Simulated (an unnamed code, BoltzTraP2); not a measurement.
## Band extrema and thermoelectric coefficients of KYSe2 (invented, chalcopyrite type)

Aim: where do the bands of KYSe2 (invented, chalcopyrite type) have their extrema, how heavy are electrons and holes, and what Seebeck coefficient follows?

Method: DFT PBE, scalar-relativistic, plane waves, PAW, in the unnamed code.

## (1) The structure

The structure is tetragonal, space group I-42d (No. 122). The conventional cell has a = 7.194 Å, b = 7.194 Å, c = 14.388 Å, α = 90.00°, β = 90.00°, γ = 90.00°. Nearest to K lie 4 Se at 3.11 Å. Y has 4 Se at 3.11 Å nearest. Nearest to Se lie 2 Y at 3.11 Å and 2 K at 3.11 Å. Farther neighbours and most contacts between anions are not listed.

## (2) A first look on a coarse mesh

A cheap first run: it tells metal from semiconductor and sets the mesh and the occupations of what follows.

input.yaml

```yaml
crystal:
  lattice:
    - [-3.59689, 3.59689, 7.19378]
    - [3.59689, -3.59689, 7.19378]
    - [3.59689, 3.59689, -7.19378]
  atoms:
    - { symbol: K, position: [0.0, 0.0, 0.0] }
    - { symbol: K, position: [0.75, 0.25, 0.5] }
    - { symbol: "Y", position: [0.5, 0.5, 0.0] }
    - { symbol: "Y", position: [0.25, 0.75, 0.5] }
    - { symbol: Se, position: [0.375, 0.875, 0.0] }
    - { symbol: Se, position: [0.875, 0.375, 0.0] }
    - { symbol: Se, position: [0.125, 0.125, 0.5] }
    - { symbol: Se, position: [0.625, 0.625, 0.5] }
kpoints:
  mp_grid: { grid: [4, 4, 4] }
hamiltonian:
  xc: pbe
scf:
  occupations: { method: gaussian, width: 0.1 }
output:
  forces: true
  stress: true
  eigenvalues: true
```

On the command line:

```
$ dft run input.yaml --threads 4 --pin off --max-ram 9216MiB --backend cpu --events-out ev --progress --plain --runs-dir out
```

Numbers of over 12 decimals in the logs are rounded to 6 here.

Output:

```text
Engine: dft, x86_64-unknown-linux-gnu
Pseudopotentials: kind: paw
Pseudopotential: K, paw, valence charge 9, recommended cutoff 420 eV (normal), K.paw
Pseudopotential: Y, paw, valence charge 11, recommended cutoff 420 eV (normal), Y.paw
Pseudopotential: Se, paw, valence charge 16, recommended cutoff 420 eV (normal), Se.paw
Functional definition: PBE
  parameter kappa = 0.804
  parameter beta = 0.066725
  exchange = pbe_x(kappa = kappa, mu = beta*pi^2/3)
  correlation = pbe_c(beta = beta)
Crystal: 8 atoms, lattice volume = 372.282 Å³
Basis set: ecut = 420 eV, 7209 PW (Γ), exchange–correlation on 120×120×120 points (8 copies of the dense FFT grid, shifted against one another)
Bands: 63, of which v1, the nominal top of the filled ones, is band 52 counted from 1 (51 counted from 0)
Symmetry: 8 space group operations
Space group: I-42d (ITA 122), of the structure as read, at distance tolerance 7.2e-5 Å
k-points: 13 of 64 (time reversal used)
Non-local potential: K, projectors of the file, l = 0: 3, l = 1: 2, l = 2: 2
Non-local potential: Y, projectors of the file, l = 0: 3, l = 1: 2, l = 2: 2, l = 3: 1
Non-local potential: Se, projectors of the file, l = 0: 2, l = 1: 2, l = 2: 3, l = 3: 1
PAW form: soft (Blöchl's): semilocal exchange-correlation on the pseudo side does not see the compensation charge
PAW one-centre angular grid: K, 110 points (default); XC on 64 Gauss nodes
PAW one-centre angular grid: Y, 590 points (default); XC on 64 Gauss nodes
PAW one-centre angular grid: Se, 590 points (default); XC on 64 Gauss nodes
Initial density: superposition of atomic densities (neutral atoms: chi_scale 0, normalization atom), corrected by the library's trained network
Initial wavefunctions: pseudopotential atomic-orbital guess
Functional: x = pbe(κ = 0.804, μ = 0.219515), c = pbe(β = 0.066725)
SCF iter   1: F=—  HF=-32658.500562 eV  |F-HF|=—  |Δ(HF+E_count)|=         —  Δρ=1.77e-3  dr2=2.19e-2  ethr=1.77e-3  ⟨swp⟩=6.0  Hψ=3078  notcnv=0
preconditioner: auto → Resta (q_TF=auto, 2.206 Å⁻¹)  ε∞=3.2  [insulator: Δε(μ)=2.299 eV  Ē_g=8.701 eV  σ=0.100 eV  W_gap=1.00  n_scr=68 (ndim 8)  ℏωp=12.8 eV  f_vac=0.259  D(μ)=0.00/eV (n_scr^D=0)  ε∞_Penn≈3.2]
SCF iter   2: F=—  HF=-32658.498534 eV  |F-HF|=—  |Δ(HF+E_count)|=   2.03e-3  Δρ=7.26e-4  dr2=3.11e-3  ethr=2.11e-5  ⟨swp⟩=2.0  Hψ=1105  notcnv=0
SCF iter   3: F=—  HF=-32658.499818 eV  |F-HF|=—  |Δ(HF+E_count)|=   1.28e-3  Δρ=3.36e-4  dr2=6.68e-4  ethr=2.99e-6  ⟨swp⟩=2.6  Hψ=1246  notcnv=0
automatic band count: iteration 3 solves 62 bands in place of 63: the levels show a gap, and the empty bands left out lie too high to hold charge; the band table lists the bands solved (type scf.n_extra_bands for more)
SCF iter   4: F=—  HF=-32658.500536 eV  |F-HF|=—  |Δ(HF+E_count)|=   7.18e-4  Δρ=1.08e-4  dr2=8.37e-5  ethr=6.42e-7  ⟨swp⟩=2.0  Hψ=972  notcnv=0
SCF iter   5: F=—  HF=-32658.500390 eV  |F-HF|=—  |Δ(HF+E_count)|=   1.47e-4  Δρ=3.11e-5  dr2=8.40e-6  ethr=8.04e-8  ⟨swp⟩=2.7  Hψ=1272  notcnv=0
SCF iter   6: F=—  HF=-32658.500408 eV  |F-HF|=—  |Δ(HF+E_count)|=   1.82e-5  Δρ=1.04e-5  dr2=1.07e-6  ethr=8.08e-9  ⟨swp⟩=2.0  Hψ=1446  notcnv=0
SCF iter   7: F=-32658.500410 eV  HF=-32658.500410 eV  |F-HF|=1.87e-7  |Δ(HF+E_count)|=   2.14e-6  Δρ=3.46e-6  dr2=6.43e-8  ethr=9.62e-11  ⟨swp⟩=7.5  Hψ=3539  notcnv=0
SCF 1 converged in 7 iterations: F = -32658.500410 eV  dr2 = 6.43e-8
  greatest PAW one-centre occupation: 1.000 electrons in one spin orbital (limit 2), on the Se atom at site 5 (counted from 0), in its partial waves of l = 2
SCF converged after 7 iterations
Free energy (F): -32658.500410 eV
Harris-Foulkes:  -32658.500410 eV  (|F-HF|=1.87e-7)
Internal energy: -32658.500410 eV  (E = F + TS)
E sigma→0 (E₀):  -32658.500410 eV
Fermi energy:    3.075245 eV
--- Per-component energies (eV) ---
  E_band       = -2422.761668
  E_kinetic    = 1573.617067
  E_local      = -15692.641613  (includes V_loc(G=0)·N_el)
  E_nonlocal   = -2259.810902
  E_hartree    = 7177.894501
  E_xc         = -1027.498647
  E_vxc        = -1111.714321  (∫ρ·V_xc dr)
  E_paw        = -14859.124406  (= ΣΔE_a)
  E_vpaw       = 712.003023  (= ΣTr[D̂ρ^β])
  E_aug_tail   = -0.002338  (compensation charges beyond the density's cutoff)
  E_ewald      = -7570.934073
  E_smearing   = -0.000000  (= −TS)
  E_closure    = 0.000000  (closes the sum)
  Σ components = -32658.500410   (vs F -32658.500410, Δ=0.00e0)
--- Forces (eV/Å), atoms counted from 1 ---
  atom   1  K      0.00000000    -0.00000000     0.00000000
  atom   2  K      0.00000000     0.00000000     0.00000000
  atom   3  Y      0.00000000     0.00000000     0.00000000
  atom   4  Y      0.00000000    -0.00000000     0.00000000
  atom   5  Se    -2.02328002     0.00000000     0.00000000
  atom   6  Se     2.02328002     0.00000000    -0.00000000
  atom   7  Se     0.00000000     2.02328002    -0.00000000
  atom   8  Se     0.00000000    -2.02328002    -0.00000000
  max |Σ_I F_I| component: 1.50e-18 eV/Å
--- Stress (GPa, compression-positive) ---
       -4.400830       0.000000       0.000000
        0.000000      -4.400830       0.000000
       -0.000000       0.000000      -4.711925
  P = ⅓ Tr σ = -4.5045 GPa (-45.045 kbar)
--- Band table (eV; the first three rows and the last of 13) ---
  k-point 0: bands = [... 48 lower, 1.4809, 1.6195, 1.9320, 1.9320, 4.2032, 4.2269, 4.5302, 4.5302, ... 6 higher]
  k-point 1: bands = [... 48 lower, 1.4902, 1.6332, 1.8040, 1.9055, 4.4013, 4.6025, 4.6194, 4.7274, ... 6 higher]
  k-point 2: bands = [... 48 lower, 1.6593, 1.6593, 1.8294, 1.8294, 4.5920, 4.5920, 4.9061, 4.9061, ... 6 higher]
  k-point 12: bands = [... 48 lower, 1.6558, 1.6558, 1.9419, 1.9419, 4.5360, 4.5360, 4.6159, 4.6159, ... 6 higher]
```

Elapsed: 2.3 s, on 4 threads of AMD EPYC 9R45, shared host; peak memory 0.99 GiB.

Numbers from this step:

```
free energy                         : -32658.5004 eV
pressure                            : -4.505 GPa
energy per atom                     : -4082.3126 eV
volume per atom                     : 46.54 Å³
VBM k                               : -0.5, -0.5, -0.5
CBM k                               : 0, 0, 0
gap on the ground-state mesh        : 2.261 eV
direct gap on the ground-state mesh : 2.271 eV
```

Force by atom:

```csv
atom,x (eV/Å),y (eV/Å),z (eV/Å),size
K1,0.00,0.00,0.00,0.00
K2,0.00,0.00,0.00,0.00
Y3,0.00,0.00,0.00,0.00
Y4,0.00,0.00,0.00,0.00
Se5,-2.02,0.00,0.00,2.02
Se6,2.02,0.00,0.00,2.02
Se7,0.00,2.02,0.00,2.02
Se8,0.00,-2.02,0.00,2.02
```

The cell starts stretched (-4.5 GPa), and the mesh shows a gap of 2.26 eV.

## (3) Rough relaxation

The start is far from rest, so a rough relaxation on the coarse mesh comes first.

Edit input.yaml of step 2 so:

```diff
@@ -24 +24,6 @@
   eigenvalues: true
+relax:
+  adjacent_minimum: "off"
+  f_tol: 0.05
+  max_steps: 80
+  cell: { stress_tol: 0.5 }
```

Output:

```text
[...]
Crystal: 8 atoms, lattice volume = 372.282 Å³
Basis set: ecut = 420 eV, 7209 PW (Γ), exchange–correlation on 120×120×120 points (8 copies of the dense FFT grid, shifted against one another)
Bands: 63, of which v1, the nominal top of the filled ones, is band 52 counted from 1 (51 counted from 0)
Symmetry: 8 space group operations
[...]
k-points: 13 of 64 (time reversal used)
[...]
SCF iter   1: F=—  HF=-32658.500562 eV  |F-HF|=—  |Δ(HF+E_count)|=         —  Δρ=1.77e-3  dr2=2.19e-2  ethr=1.77e-3  ⟨swp⟩=6.0  Hψ=3078  notcnv=0
[...]
SCF iter   7: F=-32658.500410 eV  HF=-32658.500410 eV  |F-HF|=1.87e-7  |Δ(HF+E_count)|=   2.14e-6  Δρ=3.46e-6  dr2=6.43e-8  ethr=9.62e-11  ⟨swp⟩=7.9  Hψ=3674  notcnv=0
SCF 1 converged in 7 iterations: F = -32658.500410 eV  dr2 = 6.43e-8
[...]
relax step   1: F+E_penalty+E_count = -32658.50041007 eV  Δ(F+E_penalty+E_count) = +0.000e0 eV  max|allowed force component| = 2.023e0 eV/Å  Δτ_max = 0.0000 Å  P = -4.505 GPa  Ω = 372.282 Å³  (7 SCF iters, dr2 threshold 1.00e-7 eV, accepted)
Crystal: 8 atoms, lattice volume = 350.540 Å³
Basis set: ecut = 420 eV, 6827 PW (Γ), exchange–correlation on 120×120×120 points (8 copies of the dense FFT grid, shifted against one another)
[...]
iter 1 solved again at ethr=3.93e-4 eV; its pass at ethr=3.10e-3 eV (dr2=4.08e-1 eV) is discarded
[...]
SCF iter   7: F=-32660.360846 eV  HF=-32660.360843 eV  |F-HF|=3.06e-6  |Δ(HF+E_count)|=   3.97e-5  Δρ=1.11e-5  dr2=6.78e-7  ethr=7.69e-10  ⟨swp⟩=5.2  Hψ=3810  notcnv=0
SCF 2 converged in 7 iterations: F = -32660.360846 eV  dr2 = 6.78e-7
relax step   2: F+E_penalty+E_count = -32660.36084645 eV  Δ(F+E_penalty+E_count) = -1.860e0 eV  max|allowed force component| = 1.337e0 eV/Å  Δτ_max = 0.1950 Å  P = -3.377 GPa  Ω = 350.540 Å³  energy of the carried Pulay correction = +3.498e-4 eV  (7 SCF iters, dr2 threshold 8.00e-7 eV, accepted)
Crystal: 8 atoms, lattice volume = 325.108 Å³
Basis set: ecut = 420 eV, 6355 PW (Γ), exchange–correlation on 120×120×120 points (8 copies of the dense FFT grid, shifted against one another)
[...]
SCF iter   7: F=-32661.425930 eV  HF=-32661.425928 eV  |F-HF|=2.38e-6  |Δ(HF+E_count)|=   4.31e-5  Δρ=1.17e-5  dr2=5.33e-7  ethr=7.69e-10  ⟨swp⟩=6.0  Hψ=4027  notcnv=0
SCF 3 converged in 7 iterations: F = -32661.425930 eV  dr2 = 5.33e-7
[...]
relax step   3: F+E_penalty+E_count = -32661.42593020 eV  Δ(F+E_penalty+E_count) = -1.065e0 eV  max|allowed force component| = 3.850e-1 eV/Å  Δτ_max = 0.1969 Å  P = -0.768 GPa  Ω = 325.108 Å³  energy of the carried Pulay correction = +7.868e-4 eV  (7 SCF iters, dr2 threshold 8.00e-7 eV, accepted)
[...]
relax step   4: F+E_penalty+E_count = -32661.53876591 eV  Δ(F+E_penalty+E_count) = -1.128e-1 eV  max|allowed force component| = 9.474e-2 eV/Å  Δτ_max = 0.0848 Å  P = +0.668 GPa  Ω = 317.365 Å³  energy of the carried Pulay correction = +9.263e-4 eV  (7 SCF iters, dr2 threshold 8.00e-7 eV, accepted)
[...]
relax step   5: F+E_penalty+E_count = -32661.57592286 eV  Δ(F+E_penalty+E_count) = -3.716e-2 eV  max|allowed force component| = 6.546e-2 eV/Å  Δτ_max = 0.0030 Å  P = +0.321 GPa  Ω = 321.118 Å³  energy of the carried Pulay correction = +8.583e-4 eV  (6 SCF iters, dr2 threshold 8.00e-7 eV, accepted)
[...]
relax step   6: F+E_penalty+E_count = -32661.63447977 eV  Δ(F+E_penalty+E_count) = -5.856e-2 eV  max|allowed force component| = 1.900e-2 eV/Å  Δτ_max = 0.0005 Å  P = -0.203 GPa  Ω = 324.768 Å³  energy of the carried Pulay correction = +7.929e-4 eV  (6 SCF iters, dr2 threshold 7.26e-7 eV, accepted)
[...]
relax step   7: F+E_penalty+E_count = -32661.65898378 eV  Δ(F+E_penalty+E_count) = -2.450e-2 eV  max|allowed force component| = 7.089e-3 eV/Å  Δτ_max = 0.0120 Å  P = -0.347 GPa  Ω = 320.975 Å³  energy of the carried Pulay correction = +8.608e-4 eV  (8 SCF iters, accepted)
[...]
relax step   8: F+E_penalty+E_count = -32661.67520133 eV  Δ(F+E_penalty+E_count) = -1.622e-2 eV  max|allowed force component| = 2.247e-2 eV/Å  Δτ_max = 0.0208 Å  P = -0.282 GPa  Ω = 311.589 Å³  energy of the carried Pulay correction = +1.032e-3 eV  (8 SCF iters, accepted)
Basis set: ecut = 420 eV, 6083 PW (Γ), exchange–correlation on 108×108×108 points (8 copies of the dense FFT grid, shifted against one another)
[...]
SCF iter   6: F=-32661.674693 eV  HF=-32661.674693 eV  |F-HF|=5.72e-9  |Δ(HF+E_count)|=   1.01e-6  Δρ=8.20e-7  dr2=6.10e-9  ethr=7.69e-12  ⟨swp⟩=3.2  Hψ=2716  notcnv=0
SCF 9 converged in 6 iterations: F = -32661.674693 eV  dr2 = 6.10e-9
relax step   9: F+E_penalty+E_count = -32661.67469309 eV  Δ(F+E_penalty+E_count) = +5.082e-4 eV  max|allowed force component| = 2.240e-2 eV/Å  Δτ_max = 0.0000 Å  P = -0.283 GPa  Ω = 311.589 Å³  stress off target by 3.11e-1 GPa  SCF on the basis re-selected at this cell (its energy is not comparable with the rows above)  (6 SCF iters)
basis re-selected at this cell: Δ(F+E_penalty+E_count) = +5.082e-4 eV, ΔP = -0.001 GPa vs the last step (what re-selecting the basis moved, of the pressure what is left beyond the Pulay correction that the steps carried, after the strain that the cell walked since its last selection, with what the two solves' SCF thresholds leave and, on support functions, any second-order correction that the steps lacked; it is no measure of the basis error at this ecutwfc). The dense FFT grid was sized anew with the basis: this SCF ran on 54×54×54 points, the steps before it on 60×60×60, so part of this shift can come from that change (see relax.cell in the input reference). [rest of the remark cut]
SCF converged after 6 iterations
Free energy (F): -32661.674693 eV
[...]
Internal energy: -32661.674693 eV  (E = F + TS)
E sigma→0 (E₀):  -32661.674693 eV
Fermi energy:    4.530193 eV
[...]
--- Forces (eV/Å), atoms counted from 1 ---
  atom   1  K     -0.00000000    -0.00000000     0.00000000
  atom   2  K     -0.00000000    -0.00000000     0.00000000
  atom   3  Y     -0.00000000     0.00000000     0.00000000
  atom   4  Y      0.00000000     0.00000000    -0.00000000
  atom   5  Se    -0.02240297     0.00000000     0.00000000
  atom   6  Se     0.02240297     0.00000000    -0.00000000
  atom   7  Se    -0.00000000     0.02240297     0.00000000
  atom   8  Se    -0.00000000    -0.02240297    -0.00000000
  max |Σ_I F_I| component: 4.16e-17 eV/Å
--- Stress (GPa, compression-positive) ---
       -0.310813      -0.000000       0.000000
       -0.000000      -0.310813      -0.000000
        0.000000      -0.000000      -0.226901
  P = ⅓ Tr σ = -0.2828 GPa (-2.828 kbar)
--- Band table (eV; the first three rows and the last of 13) ---
  k-point 0: bands = [... 48 lower, 2.4576, 2.5759, 2.9747, 2.9747, 5.9292, 6.3409, 6.7678, 6.7678, ... 7 higher]
  k-point 1: bands = [... 48 lower, 2.6188, 2.6911, 2.8419, 3.0341, 6.4434, 6.4776, 6.7330, 6.7683, ... 7 higher]
  k-point 2: bands = [... 48 lower, 2.7471, 2.7471, 2.8760, 2.8760, 6.6637, 6.6637, 7.0676, 7.0676, ... 7 higher]
  k-point 12: bands = [... 48 lower, 2.8557, 2.8557, 3.1287, 3.1287, 6.6508, 6.6508, 6.6681, 6.6681, ... 7 higher]
--- Relaxed structure (8 steps of the walk, 8 accepted, 1 SCFs on fresh bases) ---
  F+E_penalty+E_count = -32661.67469309 eV   max|allowed force component| = 2.240e-2 eV/Å   (the final SCF, on the basis selected at the relaxed cell)
  cell:  # Å, volume = 311.5892 Å³
    - [-3.801876, 3.801876, 5.389229]
    - [3.801876, -3.801876, 5.389229]
    - [3.801876, 3.801876, -5.389229]
  atoms:
    - { symbol: K, position: [-4.672128887323583e-19, -2.4114213611992637e-19, -7.083550248522845e-19] }
    - { symbol: K, position: [0.75, 0.25, 0.500000] }
    - { symbol: Y, position: [0.5, 0.5, -7.083550248522858e-19] }
    - { symbol: Y, position: [0.25, 0.75, 0.500000] }
    - { symbol: Se, position: [0.375000, 0.812954, -0.062046] }
    - { symbol: Se, position: [0.875000, 0.437046, 0.062046] }
    - { symbol: Se, position: [0.187046, 0.125000, 0.562046] }
    - { symbol: Se, position: [0.562954, 0.625000, 0.437954] }
```

Wall time 26 s (4 threads); peak memory 1.1 GiB; 98 s of CPU time.

Relaxation path:

```csv
step,energy less that of the first step (eV),largest force component (eV/Å),pressure (GPa),volume (Å³)
1,0.0000,2.0233,-4.50,372.28
2,-1.8604,1.3372,-3.38,350.54
3,-2.9255,0.3850,-0.77,325.11
4,-3.0384,0.0947,0.67,317.37
5,-3.0755,0.0655,0.32,321.12
6,-3.1341,0.0190,-0.20,324.77
7,-3.1586,0.0071,-0.35,320.97
8,-3.1748,0.0225,-0.28,311.59
9*,-3.1743,0.0224,-0.28,311.59
```

Relaxation steps marked * repeat the geometry before them on a plane-wave basis chosen anew for their cell, so energy and pressure can jump there.

Forces are held to the 8 operations that the run works with; a distortion that breaks them can't arise in this run.

```csv
cell as run,before,after,change
a (Å),8.811,7.613,-13.6 %
b (Å),8.811,7.613,-13.6 %
c (Å),8.811,7.613,-13.6 %
α (°),131.81,120.08,-8.9 %
β (°),131.81,120.08,-8.9 %
γ (°),70.53,89.87,+27.4 %
volume (Å³/atom),46.54,38.95,-16.3 %
```

The atoms that moved most (Å, as changes of fractional coordinates times the final cell):

```csv
atom,dx,dy,dz,length
Se6,0.472,0.000,0.000,0.472
Se5,-0.472,0.000,0.000,0.472
Se8,0.000,-0.472,0.000,0.472
Se7,0.000,0.472,0.000,0.472
```

The relaxed structure:

```
K Y Se
1.0
    -3.80188    3.80188    5.38923
     3.80188   -3.80188    5.38923
     3.80188    3.80188   -5.38923
K Y Se
2 2 4
Direct
  0.00000 0.00000 0.00000
  0.75000 0.25000 0.50000
  0.50000 0.50000 0.00000
  0.25000 0.75000 0.50000
  0.37500 0.81295 0.93795
  0.87500 0.43705 0.06205
  0.18705 0.12500 0.56205
  0.56295 0.62500 0.43795
```

This step gave:

* free energy: -32661.6747 eV
* pressure: -0.2828 GPa
* energy per atom: -4082.7093 eV
* volume per atom: 38.95 Å³
* gap on the ground-state mesh: 2.801 eV
* direct gap on the ground-state mesh: 2.955 eV

The relaxation ends with a largest force component of 0.022 eV/Å and a pressure of -0.28 GPa.

## (4) Relaxing the structure

Band edges move by tens of meV for each per cent of volume, so cell and ions are relaxed before anything is read from the bands.

input.yaml

```yaml
crystal:
  lattice:
    - [-3.8018755441, 3.8018755441, 5.3892285511]
    - [3.8018755441, -3.8018755441, 5.3892285511]
    - [3.8018755441, 3.8018755441, -5.3892285511]
  atoms:
    - { symbol: K, position: [0.0, 0.0, 0.0] }
    - { symbol: K, position: [0.75, 0.25, 0.5] }
    - { symbol: "Y", position: [0.5, 0.5, 0.0] }
    - { symbol: "Y", position: [0.25, 0.75, 0.5] }
    - { symbol: Se, position: [0.375, 0.8129544418, -0.0620455582] }
    - { symbol: Se, position: [0.875, 0.4370455582, 0.0620455582] }
    - { symbol: Se, position: [0.1870455582, 0.125, 0.5620455582] }
    - { symbol: Se, position: [0.5629544418, 0.625, 0.4379544418] }
kpoints:
  mp_grid: { grid: [4, 4, 4] }
hamiltonian:
  xc: pbe
scf:
  occupations: { method: gaussian, width: 0.02 }
output:
  forces: true
  stress: true
  eigenvalues: true
relax:
  adjacent_minimum: "off"
  f_tol: 0.005
  max_steps: 80
  cell: { stress_tol: 0.05 }
```

Output:

```text
[...]
Crystal: 8 atoms, lattice volume = 311.589 Å³
Basis set: ecut = 420 eV, 6083 PW (Γ), exchange–correlation on 108×108×108 points (8 copies of the dense FFT grid, shifted against one another)
Bands: 63, of which v1, the nominal top of the filled ones, is band 52 counted from 1 (51 counted from 0)
Symmetry: 8 space group operations
[...]
- [3.804081, 3.804081, -5.278293]
  atoms:
    - { symbol: K, position: [0, 0, 0] }
    - { symbol: K, position: [0.750000, 0.25, 0.500000] }
    - { symbol: Y, position: [0.500000, 0.500000, 0] }
    - { symbol: Y, position: [0.25, 0.750000, 0.500000] }
    - { symbol: Se, position: [0.375000, 0.814493, -0.060507] }
    - { symbol: Se, position: [0.875000, 0.435507, 0.060507] }
    - { symbol: Se, position: [0.185507, 0.125000, 0.560507] }
    - { symbol: Se, position: [0.564493, 0.625000, 0.439493] }
[key lines of the parts left out:]
SCF converged after 4 iterations
Free energy (F): -32661.678358 eV
Fermi energy:    4.691424 eV
P = ⅓ Tr σ = -0.0006 GPa (-0.006 kbar)
```

The job ended after 17 s (4 threads; peak memory 0.97 GiB).

Step by step:

```csv
step,energy less that of the first step (eV),largest force component (eV/Å),pressure (GPa),volume (Å³)
1,0.0000,0.0224,-0.28,311.59
2,-0.0018,0.0536,0.08,308.40
3,-0.0031,0.0071,-0.01,308.04
4,-0.0032,0.0014,0.00,307.52
5,-0.0035,0.0078,0.00,306.75
6,-0.0037,0.0003,0.00,306.29
7,-0.0038,0.0002,0.00,305.53
8*,-0.0037,0.0002,0.00,305.53
```

Relaxation steps marked * repeat the geometry before them on a plane-wave basis chosen anew for their cell, so energy and pressure can jump there.

Forces are held to the 8 operations that the run works with; a distortion that breaks them can't arise in this run.

```csv
"conventional cell, symmetrised",before,after,change
a (Å),7.604,7.608,+0.1 %
b (Å),7.604,7.608,+0.1 %
c (Å),10.778,10.557,-2.1 %
volume (Å³/atom),38.95,38.19,-1.9 %
```

The atoms that moved most (Å, as changes of fractional coordinates times the final cell):

```csv
atom,dx,dy,dz,length
Se5,0.012,0.000,0.000,0.012
Se6,-0.012,0.000,0.000,0.012
Se8,0.000,0.012,0.000,0.012
Se7,0.000,-0.012,0.000,0.012
```

Numbers from this step:

```
free energy                         : -32661.6784 eV
pressure                            : -5.71e-4 GPa
energy per atom                     : -4082.7098 eV
volume per atom                     : 38.19 Å³
gap on the ground-state mesh        : 2.787 eV
direct gap on the ground-state mesh : 2.978 eV
```

The relaxation ends with a largest force component of 1.6e-4 eV/Å and a pressure of 0.00 GPa.

(Continued in part 2 of 3.)

[Launcher and loader lines and one remark on files are left out of these logs.]

[Logs are printed without paths, hosts, clocks, repeated set-up lines and the standing remarks that a program may print on its own settings, such as how far it seeks lower states.]

[Hosts, paths, dates, database ids (printed as entryN), source tags and the programs' standing remarks are cut or masked in the printed files.]
